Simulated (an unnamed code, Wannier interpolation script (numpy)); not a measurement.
# honeycomb GaSb sheet capped with F on both sides: intrinsic spin Hall effect, part 2 of 2

Wanted: a Wannier model of honeycomb GaSb sheet capped with F on both sides with spin–orbit coupling and its spin Hall conductivity.

unnamed code; PBE, plane waves, spinors with spin–orbit coupling; Wannier interpolation.

So far. Step 4 (SCF on spinors): The run, held to time reversal, converged; its Fermi energy lies at -3.78 eV on this program's zero. Step 5 (Topological invariants): The Z₂ index is 1: the filled bands are those of a quantum spin Hall system, with protected edge states across the direct gap.

### 7. Interpolation on dense meshes

Level of this step: Wannier interpolation of PBE plane-wave DFT on spinors with spin-orbit coupling, PAW potentials; rigid bands, intrinsic parts (Wannier interpolation script (numpy)).

Now the model is summed over the zone. Several meshes show the convergence; the finer ones use the symmetry of the state to skip equivalent points.

A script picks the subspace from the projections, lowers the spread by a short descent, and takes spin and orbital operators from the orthonormalised projections. Pairs of states closer than 0.02 eV are damped in the spin and orbital sums (the key broadening serves the optics alone). Meshes are rounded to multiples of the Wannier mesh, and the results are averaged over the point group, which imposes its zeros and equalities. The tops of the windows are set anew from the energies on the Wannier mesh. The cell holds 17.4 Å along the normal, vacuum included. Logs give S/cm of that cell; tables and results give the sheet's conductance, and components with a current or field along the normal have no meaning.

berry.in

```
seed = w
model = projections
fermi_energy = -3.78413
temperature = 100
threads = 4
electrons = 42
meshes = 40 40 1  88 88 1  132 132 1
reduce_mesh = true
outer_window = -34.62 8.61
frozen_window = -34.62 -0.78
subspace_iterations = 15
spread_steps = 150
start = atomic
broadening = 0.1
plane = -0.5 -0.5 -0.0  1 0 0  0 1 0
plane_points = 61
node_window = 0.2
node_mesh = 10
bands_file = bands.tsv
path = 0 0 0  0.5 0 -0  0.33333333 0.33333333 0  0 0 0
check_window = 1.5
```

Command:

```sh
$ python berry.py berry.in
```

What it wrote:

```text
Wannier interpolation of Berry-phase quantities

 bands 82, functions 52, k-points 16 (4 4 1), neighbours 8
 states in the outer window: 74 to 81; frozen: 44 to 46
 subspace: Omega_I = 35.9112 A^2 after 15 iterations; least singular value of the projections 4.16e-01; spread descent 150 steps; share on the trial orbitals 0.9893
 total spread 41.4072 A^2
   n      centre (A)                     spread (A^2)
   1   -0.7545    3.0936    9.1174     1.7965
   2   -0.7545    3.0936    9.1174     1.7965
   3    0.0018    2.6653    8.1305     2.1383
   4    0.0018    2.6653    8.1305     2.1383
   5    0.7484    3.1018    9.1203     1.8058
   6    0.7484    3.1018    9.1203     1.8058
[...]
sums are averaged over 12 operations of the point group (6 with time reversal)
 Fermi level of the model for 42 electrons at 100 K: -3.7841 eV (+0 meV from the typed one)

 bands on the path within 1.5 eV of the Fermi level: miss against the run's own, r.m.s. 18.5 meV, largest 61 meV (218 levels)
 model ready after 9 s

 anomalous Hall conductivity at the Fermi level (S/cm)
   mesh            T = 0: yz          zx          xy    |  T: yz          zx          xy       seconds   points summed
   40   40    1          0.0         0.0         0.0  |         0.0         0.0         0.0       2.3      1600
   88   88    1          0.0         0.0         0.0  |         0.0         0.0         0.0       1.3       832
  132  132    1          0.0         0.0         0.0  |         0.0         0.0         0.0       2.5      1728
 mesh 40 40 1: spin Hall z:xy x:yz y:zx     116.4       0.6       1.8; orbital    -346.7     -15.2    -139.9; Nernst   0.000   0.000   0.000
 mesh 88 88 1: spin Hall z:xy x:yz y:zx     452.7       0.6       5.6; orbital      -1.7     -15.2      32.7; Nernst   0.000   0.000   0.000
 mesh 132 132 1: spin Hall z:xy x:yz y:zx     272.7       0.6       3.6; orbital    -190.0     -15.2     -60.3; Nernst   0.000   0.000   0.000
 largest part removed by the averaging on the shifted mesh 40 40 1 (noise of model and mesh): ahc 1, shc 2, ohc 15

 at the Fermi level, T = 100 K: states below 42.000, density of states 0.006 /eV a cell
[...]
plasma energies xx yy zz (eV):    0.068    0.068    0.000
[...]
spin Hall conductivity ((hbar/e) S/cm); rows current, columns field
   x        -8.6        0.0        0.0
             0.0        8.6        0.6
             0.0       -3.6        0.0
   y         0.0        8.6       -0.6
             8.6        0.0        0.0
             3.6        0.0        0.0
   z         0.0      272.7        0.0
          -272.7        0.0        0.0
             0.0        0.0        0.0
 orbital (atom-centred) Hall conductivity ((hbar/e) S/cm); rows current, columns field
   x       -49.5        0.0        0.0
             0.0       49.5      -15.2
             0.0       60.3        0.0
   y         0.0       49.5       15.2
            49.5        0.0        0.0
           -60.3        0.0        0.0
   z         0.0     -190.0        0.0
           190.0        0.0        0.0
             0.0        0.0        0.0
[...]
curvature map on 61 x 61 points: largest |Omega| x y z (A^2)        0.6        0.7       22.7

 touching points of neighbouring bands within 0.2 eV: 0 found (0 s; the search isn't exhaustive)
    k (fractional)              lower band  E-EF (eV)  Chern number

 done after 22 s
```

Run time: 22 s. Hardware: 4 threads of Arm Neoverse V2, shared host; peak memory 0.24 GiB; 42 s of CPU time.

The model follows the run's bands within 1.5 eV of the Fermi energy to 18 meV r.m.s. and 61 meV at worst, inside the 50 and 400 meV that were set as limits.

Wannier model against the run's bands. The electronic bands at the labelled points (eV, zero at the Fermi level of the self-consistent run; # counts the bands kept):

```tsv
point	#13	#14	#15	#16	#17	#18	#19	#20
Γ	-0.42	-0.42	-0.01	-0.01	0.01	0.01	1.73	1.73
0.47 of the way	-2.22	-2.17	-0.65	-0.64	1.51	1.65	2.16	2.25
M	-2.84	-2.84	-1.03	-1.03	1.58	1.58	2.81	2.81
0.47 of the way	-2.88	-2.86	-1.54	-1.40	2.52	2.75	2.98	3.12
K	-2.99	-2.93	-1.81	-1.65	2.94	3.02	4.24	4.57
0.47 of the way	-2.53	-2.48	-1.25	-1.10	2.04	2.19	2.80	2.97
Γ	-0.42	-0.42	-0.01	-0.01	0.01	0.01	1.73	1.73
```

The same for DFT:

```tsv
point	#13	#14	#15	#16	#17	#18	#19	#20
Γ	-0.42	-0.42	-0.01	-0.01	0.01	0.01	1.73	1.73
M	-2.84	-2.84	-1.03	-1.03	1.58	1.58	2.81	2.81
K	-2.98	-2.93	-1.89	-1.74	2.94	2.99	4.22	4.59
Γ	-0.42	-0.42	-0.01	-0.01	0.01	0.01	1.73	1.73
```

On the meshes from coarse to fine the spin Hall component z:xy at 100 K reads 0.521, 2.027 and 1.221 (hbar/e) e²/h. The last step changes it by about 66 %, so the sum is not converged.

T = 100 K, mesh [132, 132, 1]. The spin Hall conductivity, z:xy by shift of the Fermi energy, zero at the neutral filling:

```tsv
shift of the Fermi energy (eV)	spin Hall conductivity, z:xy ((hbar/e) e²/h)
-1.50	0.246
-1.35	0.262
-1.20	0.277
-1.05	0.299
-0.95	0.329
-0.80	0.376
-0.65	0.45
-0.50	0.586
-0.35	1.01
-0.20	1.01
-0.05	0.871
0.00	1.22
0.05	0.209
0.20	-0.003
0.35	-0.06
0.50	-0.113
0.65	-0.137
0.80	-0.162
0.95	-0.168
1.05	-0.186
1.20	-0.197
1.35	-0.195
1.50	-0.196
```

Sign(Ω) log10(1 + |Ω|/Å²), Ω along z of the filled states over k along [1.0, 0.0, 0.0] and k along [0.0, 1.0, 0.0].

Values, 12 rows by 16 columns, each cell a mean:
```
 0.04 -0.18 -0.21 -0.17 -0.16 -0.19 -0.23 -0.15  0.15  0.24  0.20  0.15  0.14  0.17  0.21  0.19
 0.22  0.12 -0.13 -0.23 -0.22 -0.22 -0.24 -0.15  0.14  0.23  0.20  0.15  0.12  0.13  0.16  0.20
 0.19  0.22  0.19 -0.07 -0.30 -0.35 -0.34 -0.19  0.15  0.23  0.19  0.15  0.13  0.12  0.13  0.16
 0.17  0.20  0.26  0.31  0.08 -0.42 -0.58 -0.33  0.25  0.31  0.22  0.18  0.16  0.16  0.16  0.16
 0.21  0.22  0.26  0.37  0.52  0.39 -0.46 -0.61  0.48  0.55  0.38  0.26  0.22  0.21  0.22  0.21
 0.16  0.16  0.17  0.23  0.36  0.55  0.68 -0.16  0.74  0.62  0.40  0.26  0.19  0.17  0.17  0.17
-0.17 -0.17 -0.17 -0.19 -0.26 -0.40 -0.62 -0.74  0.16 -0.68 -0.55 -0.36 -0.23 -0.17 -0.16 -0.16
-0.21 -0.22 -0.21 -0.22 -0.26 -0.38 -0.55 -0.48  0.61  0.46 -0.39 -0.52 -0.37 -0.26 -0.22 -0.21
-0.16 -0.16 -0.16 -0.16 -0.18 -0.22 -0.31 -0.25  0.33  0.58  0.42 -0.08 -0.31 -0.26 -0.20 -0.17
-0.16 -0.13 -0.12 -0.13 -0.15 -0.19 -0.23 -0.15  0.19  0.34  0.35  0.30  0.07 -0.19 -0.22 -0.19
-0.20 -0.16 -0.13 -0.12 -0.15 -0.20 -0.23 -0.14  0.15  0.24  0.22  0.22  0.23  0.13 -0.12 -0.22
-0.19 -0.21 -0.17 -0.14 -0.15 -0.20 -0.24 -0.15  0.15  0.23  0.19  0.16  0.17  0.21  0.18 -0.04
```
Columns: k along [1.0, 0.0, 0.0] from -0.5 to 0.5; rows upwards: k along [0.0, 1.0, 0.0] from -0.5 to 0.5.

### 8. Results

```
spin Hall conductivity z:xy (spin:current,field) at 100 K : 1.221 (hbar/e) e²/h
Wannier functions                                         : 52, miss along the path 18 meV r.m.s. near the Fermi energy
direct gap between filled and empty bands                 : open
Z₂ index of the sheet                                     : 1
```

In words: The spin Hall conductivity z:xy is 1.22 (hbar/e) e²/h. The Z₂ index is 1: the filled bands are those of a quantum spin Hall system, with protected edge states across the direct gap. Semilocal functionals can invert narrow gaps falsely. In doubt: the spin Hall value (not converged in the mesh). The curvature on the map reaches about 23 Å². Only the intrinsic part is computed; wherever there are carriers, scattering adds side-jump and skew parts of either sign.

[Logs and program files are shortened in this print: banners, set-up blocks, solver, clock and traceback lines can be left out without a mark of their own.]

[Logs are printed without paths, hosts, clocks, repeated set-up lines and the standing remarks that a program may print on its own settings, such as how far it seeks lower states.]

[Hosts, paths, dates, database ids (printed as entryN), source tags and the programs' standing remarks are cut or masked in the printed files.]

[Where a cell is said to come from a database of computed structures, the database is the Materials Project.]

[Lattice constants of own cells that a recipe calls measured were typed without a cited source.]
